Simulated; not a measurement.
# MoSi2N4 bilayer, AB: dipole of the cell against applied field, fitted and tested on a withheld row

System: MoSi2N4 bilayer, AB, 8 N, 4 Si and 2 Mo in the cell. Cell as run: a = 2.886, b = 2.886, c = 35.017 Å, angles 90.0, 90.0, 120.0°, 14 atoms. From the study “MoSi2N4 bilayer (AB) in a perpendicular field”.

Method: plane-wave DFT, PBE-D3(BJ), built-in PAW; response to a field along the normal, atoms held. Semilocal functionals give gaps that are too small, and excitons are not included. The field series itself is without spin-orbit coupling. The outer anions sit over the metal atoms, one of several polytypes of such layers and not the lowest for every compound.

Results; the value marked ? is withheld:

```csv
applied field (V/Å),dipole of the cell (e·Å)
-0.3,-0.1814
-0.1,-0.0566
0,0.0058
0.1,?
0.5,0.3180
```

Q: What dipole of the cell should the row at applied field = 0.1 V/Å hold? Fit a suitable law to the other rows.

**Law.** In a weak field the induced dipole is proportional to the field, so the points should lie on a straight line whose intercept is the permanent dipole. In symbols, p = c0 + c1 F, with dipole of the cell in e·Å.

**Fit.** Least squares on 4 rows: the means are 0.025 for F and 0.02145 for the value; the sums about the means are Sxx = 0.3475 and Sxy = 0.216935. So c1 = Sxy/Sxx = 0.624273 and c0 = 0.02145 − c1 × 0.025 = 0.0058432.

```csv
applied field (V/Å),computed,fit,computed − fit
-0.3,-0.1814,-0.18144,0.00004
-0.1,-0.0566,-0.05658,-0.00002
0,0.0058,0.00584,-0.00004
0.5,0.3180,0.31798,0.00002
```

The slope, 0.624 e Å²/V, is the response of the cell; times 14.40 eV Å it is a polarisability volume α of 8.99 Å³. Over the cell's area of 7.211 Å², 4πα/A = 15.7 Å, which in a slab model is d (1 − 1/ε).

**Prediction.** At applied field = 0.1 V/Å the law predicts 0.06827 e·Å. The computed value is 0.0682 e·Å, within one unit of its last digit of the prediction. The row lies between fitted rows, so this is an interpolation. The miss is of the size of the rounding of the printed values.

Wall times in the study that this comes from, which may hold more runs than are used here (PBE-D3(BJ), Si2MoN4, 14 atoms, k-mesh 18×18×1, cutoff 420 eV), all on 4 threads of Arm Neoverse N1, shared host:

| run | runs | wall time |
| --- | --- | --- |
| SCF, bands and DOS | 2 | 1.9 to 2 min each |
| SCF and bands | 3 | 73 to 80 s each |

[Logs are printed without paths, hosts, clocks, repeated set-up lines and the standing remarks that a program may print on its own settings, such as how far it seeks lower states.]

[Hosts, paths, dates, database ids (printed as entryN), source tags and the programs' standing remarks are cut or masked in the printed files.]

[Maps of the electrostatic potential energy from the program leave out the sawtooth potential of an applied field or a dipole correction, so their vacuum need not be flat; planar profiles and work functions include it.]
